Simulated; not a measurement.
# 1 ML Ni on Ir(111), fcc site, 1 substrate layers: which magnetic order is lowest

Wanted: the moments of 1 ML Ni on Ir(111), fcc site, 1 substrate layers and the energy of each order that was tried.

Program: an electronic-structure code. Level of theory: PBE; plane-wave spin-polarised DFT, collinear, PAW, self-consistent single point; PAW set soft_1. Results are calculated unless marked as measured.

### 1. Set-up

The cell holds 2 atoms: 1 Ir and 1 Ni. Cell: a = 2.709 Å, b = 2.709 Å, c = 16.070 Å, α = 90.0°, β = 90.0°, γ = 120.0°. pseudomorphic film on a typed substrate lattice, hard-sphere layer spacings, unrelaxed, 14 A of vacuum. Vacuum lies along c.

### 2. Order 1, typed as ferro +

The density is converged from the given moments; the state reached depends on that start.

All moments start parallel, the simplest order.

File input.yaml:

```yaml
crystal:
  lattice:
    - [2.709068, 0.0, 0.0]
    - [-1.354534, 2.346121, 0.0]
    - [0.0, 0.0, 16.070086]
  atoms:
    - { symbol: Ir, position: [0.0, 0.0, 0.435592] }
    - { symbol: Ni, position: [0.666667, 0.333333, 0.564408], spin: 1.0 }
magnetization:
  spin_polarized: true
kpoints:
  mp_grid: { grid: [14, 14, 1] }
hamiltonian:
  xc: pbe
  pseudopotentials: { kind: paw, paw: { folder: soft_1 } }
scf:
  occupations: { method: fermi_dirac, width: 0.1 }
  lower_state_search: "off"
checkpoint:
  write: ground.run
  compress: false
  write_wavefunctions: false
  write_every: 100000
```

Run with:

```bash
dft run input.yaml --threads 4 --pin off --max-ram 8192MiB --backend cpu --events-out ev --progress --plain --runs-dir out
```

Numbers of over 12 decimals in the logs are rounded to 6 here.

The program printed:

```text
Warning: the atoms were moved onto the symmetric positions of the space group found under crystal.symmetry.tolerance 1.0e-5 (fractional; no operation is sought that the atoms, as they stand in a round, miss by more than twice it, and no atom is moved by as much as it), and the run uses the moved positions. Before a round's move an operation carried an atom to 1.35e-6 Å from where it should land, the largest such dist [...]
Engine: dft, aarch64-unknown-linux-gnu
Pseudopotentials: kind: paw
Pseudopotential: Ir, paw, valence charge 17, recommended cutoff 420 eV (normal), soft_1/Ir.paw
Pseudopotential: Ni, paw, valence charge 18, recommended cutoff 420 eV (normal), soft_1/Ni.paw
Functional definition: PBE
  parameter kappa = 0.804
  parameter beta = 0.066725
  exchange = pbe_x(kappa = kappa, mu = beta*pi^2/3)
  correlation = pbe_c(beta = beta)
Crystal: 2 atoms, lattice volume = 102.138 Å³
Basis set: ecut = 420 eV, 2015 PW (Γ)
Bands: 22, of which v1, the nominal top of the filled ones, is band 18 counted from 1 (17 counted from 0)
Symmetry: 6 space group operations
Space group: P3m1 (ITA 156), of the structure as read, at distance tolerance 4.7e-5 Å
Magnetic group: BNS 156.49 (UNI 1279), of the structure as read, at distance tolerance 4.7e-5 Å
k-points: 24 of 196 (time reversal used)
Non-local potential: Ir, projectors of the file, l = 0: 3, l = 1: 2, l = 2: 2, l = 3: 1
Non-local potential: Ni, projectors of the file, l = 0: 3, l = 1: 2, l = 2: 3, l = 3: 1
PAW form: soft (Blöchl's): semilocal exchange-correlation on the pseudo side does not see the compensation charge
PAW one-centre angular grid: Ir, 590 points (default); XC on 64 Gauss nodes
PAW one-centre angular grid: Ni, 590 points (default); XC on 64 Gauss nodes
Initial density: superposition of atomic densities (neutral atoms: chi_scale 0, normalization atom)
Starting moments: Σ|m| = 1 μB on 1 of 2 sites
Initial wavefunctions: pseudopotential atomic-orbital guess
Functional: x = pbe(κ = 0.804, μ = 0.219515), c = pbe(β = 0.066725)
SCF iter   1: F=—  HF=-17776.316207 eV  |F-HF|=—  |Δ(HF+E_count)|=         —  Δρ=9.79e-2 (↑2.97e-2 ↓9.79e-2)  dr2=2.33e1  dr2_m=1.24e0  M=0.256 μB ∫|m|=0.299 μB  β_m=0.30  ethr=3.10e-3  ⟨swp⟩=7.4  Hψ=5577  notcnv=0
preconditioner: auto → LDOS  [metal: Δε(μ)=0.076 eV  Ē_g=6.999 eV  σ=0.100 eV  W_gap=0.19  n_scr=10 (ndim 8)  ℏωp=16.0 eV  f_vac=0.632  D(μ)=2.76/eV (n_scr^D=10)]
spin=Collinear: LDOS preconditioning applied to the charge; magnetization (m = ρ↑ − ρ↓) channel mixes plain (no charge-response kernel on spin).
SCF iter   2: F=—  HF=-17775.265985 eV  |F-HF|=—  |Δ(HF+E_count)|=    1.05e0  Δρ=5.43e-2 (↑1.74e-2 ↓5.43e-2)  dr2=1.27e1  dr2_m=3.92e-1  M=0.400 μB ∫|m|=0.425 μB  β_m=0.30  ethr=3.10e-3  ⟨swp⟩=2.7  Hψ=2045  notcnv=0
SCF iter   3: F=—  HF=-17774.917176 eV  |F-HF|=—  |Δ(HF+E_count)|=   3.49e-1  Δρ=2.16e-2 (↑9.46e-3 ↓2.16e-2)  dr2=3.69e0  dr2_m=4.53e-2  M=0.573 μB ∫|m|=0.596 μB  β_m=0.30  ethr=3.10e-3  ⟨swp⟩=3.3  Hψ=1903  notcnv=0
SCF iter   4: F=—  HF=-17774.821270 eV  |F-HF|=—  |Δ(HF+E_count)|=   9.59e-2  Δρ=9.53e-3 (↑8.38e-3 ↓9.53e-3)  dr2=6.73e-1  dr2_m=5.86e-3  M=0.688 μB ∫|m|=0.714 μB  β_m=0.30  ethr=3.10e-3  ⟨swp⟩=2.0  Hψ=1520  notcnv=0
SCF iter   5: F=—  HF=-17774.834554 eV  |F-HF|=—  |Δ(HF+E_count)|=   1.33e-2  Δρ=1.18e-2 (↑4.99e-3 ↓1.18e-2)  dr2=1.06e-1  dr2_m=5.54e-2  M=0.843 μB ∫|m|=0.871 μB  β_m=1.00  ethr=1.92e-3  ⟨swp⟩=2.0  Hψ=1244  notcnv=0
SCF iter   6: F=—  HF=-17774.873692 eV  |F-HF|=—  |Δ(HF+E_count)|=   3.91e-2  Δρ=1.77e-2 (↑6.06e-3 ↓1.77e-2)  dr2=9.26e-1  dr2_m=3.24e-2  M=0.789 μB ∫|m|=0.833 μB  β_m=0.30  ethr=3.04e-4  ⟨swp⟩=2.9  Hψ=2248  notcnv=0
SCF iter   7: F=—  HF=-17774.848735 eV  |F-HF|=—  |Δ(HF+E_count)|=   2.50e-2  Δρ=3.19e-3 (↑3.19e-3 ↓3.09e-3)  dr2=6.02e-4  dr2_m=9.02e-3  M=0.925 μB ∫|m|=0.969 μB  β_m=1.00  ethr=3.04e-4  ⟨swp⟩=2.4  Hψ=1443  notcnv=0
SCF iter   8: F=—  HF=-17774.851206 eV  |F-HF|=—  |Δ(HF+E_count)|=   2.47e-3  Δρ=2.29e-3 (↑2.29e-3 ↓1.80e-3)  dr2=6.89e-4  dr2_m=3.83e-3  M=0.994 μB ∫|m|=1.045 μB  β_m=1.00  ethr=1.72e-6  ⟨swp⟩=3.0  Hψ=2297  notcnv=0
SCF iter   9: F=—  HF=-17774.854903 eV  |F-HF|=—  |Δ(HF+E_count)|=   3.70e-3  Δρ=2.15e-3 (↑1.89e-3 ↓2.15e-3)  dr2=4.67e-4  dr2_m=3.76e-3  M=1.054 μB ∫|m|=1.110 μB  β_m=1.00  ethr=1.72e-6  ⟨swp⟩=2.1  Hψ=1588  notcnv=0
SCF iter  10: F=—  HF=-17774.857649 eV  |F-HF|=—  |Δ(HF+E_count)|=   2.75e-3  Δρ=1.84e-3 (↑1.28e-3 ↓1.84e-3)  dr2=8.60e-4  dr2_m=2.21e-3  M=1.099 μB ∫|m|=1.159 μB  β_m=1.00  ethr=1.33e-6  ⟨swp⟩=2.0  Hψ=1585  notcnv=0
[...]
spin-set hold released at iteration 12 (site moments contracting): the magnetisation degrees of freedom join the quasi-Newton model from the next iteration; the mixer history was flushed
[...]
SCF iter  15: F=—  HF=-17774.870011 eV  |F-HF|=—  |Δ(HF+E_count)|=   7.88e-4  Δρ=1.64e-3 (↑5.69e-4 ↓1.64e-3)  dr2=4.35e-3  dr2_m=6.94e-4  M=1.254 μB ∫|m|=1.335 μB  β_m=0.74  ethr=5.68e-7  ⟨swp⟩=2.4  Hψ=2138  notcnv=0
SCF iter  16: F=—  HF=-17774.871023 eV  |F-HF|=—  |Δ(HF+E_count)|=   1.01e-3  Δρ=1.00e-3 (↑3.78e-4 ↓1.00e-3)  dr2=9.68e-4  dr2_m=2.33e-4  M=1.287 μB ∫|m|=1.376 μB  β_m=0.72  ethr=5.68e-7  ⟨swp⟩=2.5  Hψ=2102  notcnv=0
SCF iter  17: F=—  HF=-17774.871137 eV  |F-HF|=—  |Δ(HF+E_count)|=   1.14e-4  Δρ=8.03e-4 (↑5.36e-4 ↓8.03e-4)  dr2=1.16e-3  dr2_m=4.08e-5  M=1.294 μB ∫|m|=1.384 μB  β_m=0.59  ethr=5.68e-7  ⟨swp⟩=2.8  Hψ=2136  notcnv=0
SCF iter  18: F=—  HF=-17774.871084 eV  |F-HF|=—  |Δ(HF+E_count)|=   5.27e-5  Δρ=2.13e-4 (↑1.36e-4 ↓2.13e-4)  dr2=5.83e-5  dr2_m=1.81e-5  M=1.294 μB ∫|m|=1.385 μB  β_m=0.61  ethr=5.68e-7  ⟨swp⟩=2.3  Hψ=1835  notcnv=0
SCF iter  19: F=—  HF=-17774.871090 eV  |F-HF|=—  |Δ(HF+E_count)|=   5.11e-6  Δρ=7.92e-5 (↑7.53e-5 ↓7.92e-5)  dr2=4.44e-6  dr2_m=5.13e-6  M=1.297 μB ∫|m|=1.388 μB  β_m=0.81  ethr=1.67e-7  ⟨swp⟩=2.1  Hψ=1441  notcnv=0
SCF iter  20: F=—  HF=-17774.871095 eV  |F-HF|=—  |Δ(HF+E_count)|=   5.30e-6  Δρ=9.40e-5 (↑2.85e-5 ↓9.40e-5)  dr2=4.78e-6  dr2_m=3.29e-6  M=1.301 μB ∫|m|=1.393 μB  β_m=0.81  ethr=1.27e-8  ⟨swp⟩=2.6  Hψ=2051  notcnv=0
SCF iter  21: F=—  HF=-17774.871095 eV  |F-HF|=—  |Δ(HF+E_count)|=   5.69e-7  Δρ=2.60e-5 (↑1.12e-5 ↓2.60e-5)  dr2=3.61e-7  dr2_m=2.24e-7  M=1.302 μB ∫|m|=1.394 μB  β_m=0.72  ethr=1.27e-8  ⟨swp⟩=1.9  Hψ=1461  notcnv=0
iter 22 did not close the SCF: its close was put off for a magnetic moment that had not settled (scf_convergence_deferred on its scf_iter line)
SCF iter  22: F=-17774.871095 eV  HF=-17774.871095 eV  |F-HF|=1.38e-8  |Δ(HF+E_count)|=   4.71e-8  Δρ=6.60e-6 (↑3.18e-6 ↓6.60e-6)  dr2=5.37e-8  dr2_m=1.68e-8  M=1.302 μB ∫|m|=1.394 μB  β_m=0.86  ethr=2.86e-10  ⟨swp⟩=1.6  Hψ=3382  notcnv=0
SCF iter  23: F=-17774.871096 eV  HF=-17774.871096 eV  |F-HF|=7.44e-9  |Δ(HF+E_count)|=   4.07e-8  Δρ=2.50e-6 (↑1.37e-6 ↓2.50e-6)  dr2=1.00e-8  dr2_m=1.67e-9  M=1.302 μB ∫|m|=1.394 μB  ethr=1.53e-10  ⟨swp⟩=1.1  Hψ=2468  notcnv=0
SCF 1 converged in 23 iterations: F = -17774.871096 eV  dr2 = 1.00e-8
  greatest PAW one-centre occupation: 1.001 electrons in one spin orbital (limit 2), on the Ni atom at site 1 (counted from 0), in its partial waves of l = 1
SCF converged after 23 iterations
Magnetization: 1.3024 μB (18.1512 up, 16.8488 down)
Absolute magnetization: 1.3947 μB (∫|ρ↑−ρ↓|, with the PAW one-centre terms)
Spin contamination: 0.0235 ħ² per cell (⟨S²⟩ above its minimum at these occupations)
Per-site moments (μB) at R_I (Å): [(0.419473, 1.070245), (0.863995, 1.070245)]
Free energy (F): -17774.871096 eV
Harris-Foulkes:  -17774.871096 eV  (|F-HF|=7.44e-9)
Internal energy: -17774.751267 eV  (E = F + TS)
E sigma→0 (E₀):  -17774.811181 eV
Entropy (-TS):   -0.119829 eV (-59.914 meV/atom)
Fermi energy:    1.589702 eV
--- Per-component energies (eV) ---
  E_band       = -1053.345780
  E_kinetic    = 872.234004
  E_local      = -31425.671905  (includes V_loc(G=0)·N_el)
  E_nonlocal   = 75.399963
  E_hartree    = 15352.108291
  E_xc         = -338.638367
  E_vxc        = -396.139511  (∫ρ·V_xc dr)
  E_paw        = -10924.053928  (= ΣΔE_a)
  E_vpaw       = -883.396021  (= ΣTr[D̂ρ^β])
  E_aug_tail   = 0.001278  (compensation charges beyond the density's cutoff)
  E_ewald      = 8613.869397
  E_smearing   = -0.119829  (= −TS)
  E_closure    = 0.000000  (closes the sum)
  Σ components = -17774.871096   (vs F -17774.871096, Δ=0.00e0)
```

It took 6.8 s on 4 threads of Arm Neoverse V1, shared host; peak memory 0.43 GiB.

Site moment by atom:

| atom | site moment (μB) |
| --- | --- |
| Ir1 | 0.419 |
| Ni2 | 0.864 |

The run ends ferromagnetic, with moments up to 0.864 μB.

### 3. Start 2: antiferro q=(0,1/2,0) +−

Wavevectors q are in fractions of the reciprocal vectors of the first cell as typed.

Now an order with opposed moments, at the same cutoff and smearing.

The cell is doubled to 4 atoms to hold this order.

input.yaml, the sections that differ from step 2:

```yaml
crystal:
  lattice:
    - [2.709068, 0.0, 0.0]
    - [-2.709068, 4.692242, 0.0]
    - [0.0, 0.0, 16.070086]
  atoms:
    - { symbol: Ir, position: [0.0, 0.0, 0.435592] }
    - { symbol: Ir, position: [0.0, 0.5, 0.435592] }
    - { symbol: Ni, position: [0.666667, 0.1666665, 0.564408], spin: 1.0 }
    - { symbol: Ni, position: [0.666667, 0.6666665, 0.564408], spin: -1.0 }
kpoints:
  mp_grid: { grid: [14, 7, 1] }
# magnetization, hamiltonian, scf, checkpoint: as in step 2
```

The program printed:

```text
[...]
Crystal: 4 atoms, lattice volume = 204.277 Å³
Basis set: ecut = 420 eV, 3991 PW (Γ)
Bands: 44, of which v1, the nominal top of the filled ones, is band 35 counted from 1 (34 counted from 0)
Symmetry: 2 space group operations
[...]
k-points: 32 of 98 (time reversal used)
[...]
Starting moments: Σ|m| = 2 μB on 2 of 4 sites
Starting magnetic order: antiferromagnet; a translation exchanges its spin sublattices: spin-degenerate at every k-point
[...]
SCF iter   1: F=—  HF=-35552.646154 eV  |F-HF|=—  |Δ(HF+E_count)|=         —  Δρ=7.28e-2 (↑7.28e-2 ↓7.28e-2)  dr2=4.66e1  dr2_m=2.53e0  M=0.000 μB ∫|m|=0.448 μB  β_m=0.30  ethr=3.10e-3  ⟨swp⟩=9.7  Hψ=6998  notcnv=0  defer=8
[...]
SCF iter  23: F=-35549.646251 eV  HF=-35549.646251 eV  |F-HF|=2.83e-9  |Δ(HF+E_count)|=   3.72e-9  Δρ=4.46e-7 (↑4.46e-7 ↓4.46e-7)  dr2=1.73e-10  dr2_m=2.55e-10  M=0.000 μB ∫|m|=0.745 μB  ethr=6.14e-11  ⟨swp⟩=1.3  Hψ=3345  notcnv=0
SCF 1 converged in 23 iterations: F = -35549.646251 eV  dr2 = 1.73e-10
[...]
SCF converged after 23 iterations
an eigenvalue changed by more than its tolerance at an iteration that met the thresholds in force, so the SCF went on 1 time: the last check found none over its tolerance
Magnetization: 0.0000 μB (35.0000 up, 35.0000 down)
Absolute magnetization: 0.7489 μB (∫|ρ↑−ρ↓|, with the PAW one-centre terms)
[...]
Per-site moments (μB) at R_I (Å): [(-0.020982, 1.070244), (0.020982, 1.070244), (0.303166, 1.070244), (-0.303166, 1.070244)]
Free energy (F): -35549.646251 eV
[...]
Internal energy: -35549.324158 eV  (E = F + TS)
E sigma→0 (E₀):  -35549.485205 eV
Entropy (-TS):   -0.322093 eV (-80.523 meV/atom)
Fermi energy:    1.561958 eV
[...]
```

Elapsed: 14 s, on 4 threads; peak memory 0.69 GiB.

Site moment by atom:

| atom | site moment (μB) |
| --- | --- |
| Ir1 | -0.021 |
| Ir2 | 0.021 |
| Ni3 | 0.303 |
| Ni4 | -0.303 |

The run ends antiferromagnetic, with moments up to 0.303 μB, 24.0 meV an atom above the first run in free energy.

### 4. The states side by side

Lowest of the starts tried; no proof of the ground state. Ranking, by row:

| typed order | final state | order kept | energy over the lowest (meV an atom) | energy (meV a magnetic atom) | largest moment (μB) | net moment (μB a cell) | atoms |
| --- | --- | --- | --- | --- | --- | --- | --- |
| ferro + | ferromagnetic | yes | 0 | 0 | 0.864 | 1.302 | 2 |
| antiferro q=(0,1/2,0) +- | antiferromagnetic | yes | 23.98 | 47.97 | 0.303 | 0 | 4 |

### 5. Results

| Item | Value |
| --- | --- |
| lowest state found | ferromagnetic (typed ferro +) |
| largest site moment in that state | 0.864 μB |
| net moment a cell in that state | 1.3 μB |
| next state | antiferromagnetic, 48.0 meV a magnetic atom higher |

What this shows: Of the runs that finished, the ferromagnetic state from the start «ferro +» lies lowest, with moments up to 0.864 μB, 48 meV a magnetic atom below the next, an antiferromagnetic state. These are free energies at a smearing of 0.1 eV.

Caveats: Only free energies at a smearing of 0.1 eV are compared; with states at the Fermi level the differences shift at zero width. Only the starts of this study were tried, which is no proof of the ground state: further patterns and wavevectors are not in the ranking. The self-consistent state leaves out spin–orbit coupling, though moments sit on 4d or 5d atoms. The program's own search for lower states was off in the run that this rests on.

[Logs and program files are shortened in this print: banners, set-up blocks, solver, clock and traceback lines can be left out without a mark of their own.]

[Logs are printed without paths, hosts, clocks, repeated set-up lines and the standing remarks that a program may print on its own settings, such as how far it seeks lower states.]

[Hosts, paths, dates, database ids (printed as entryN), source tags and the programs' standing remarks are cut or masked in the printed files.]

[Where a cell is said to come from a database of computed structures, the database is the Materials Project.]
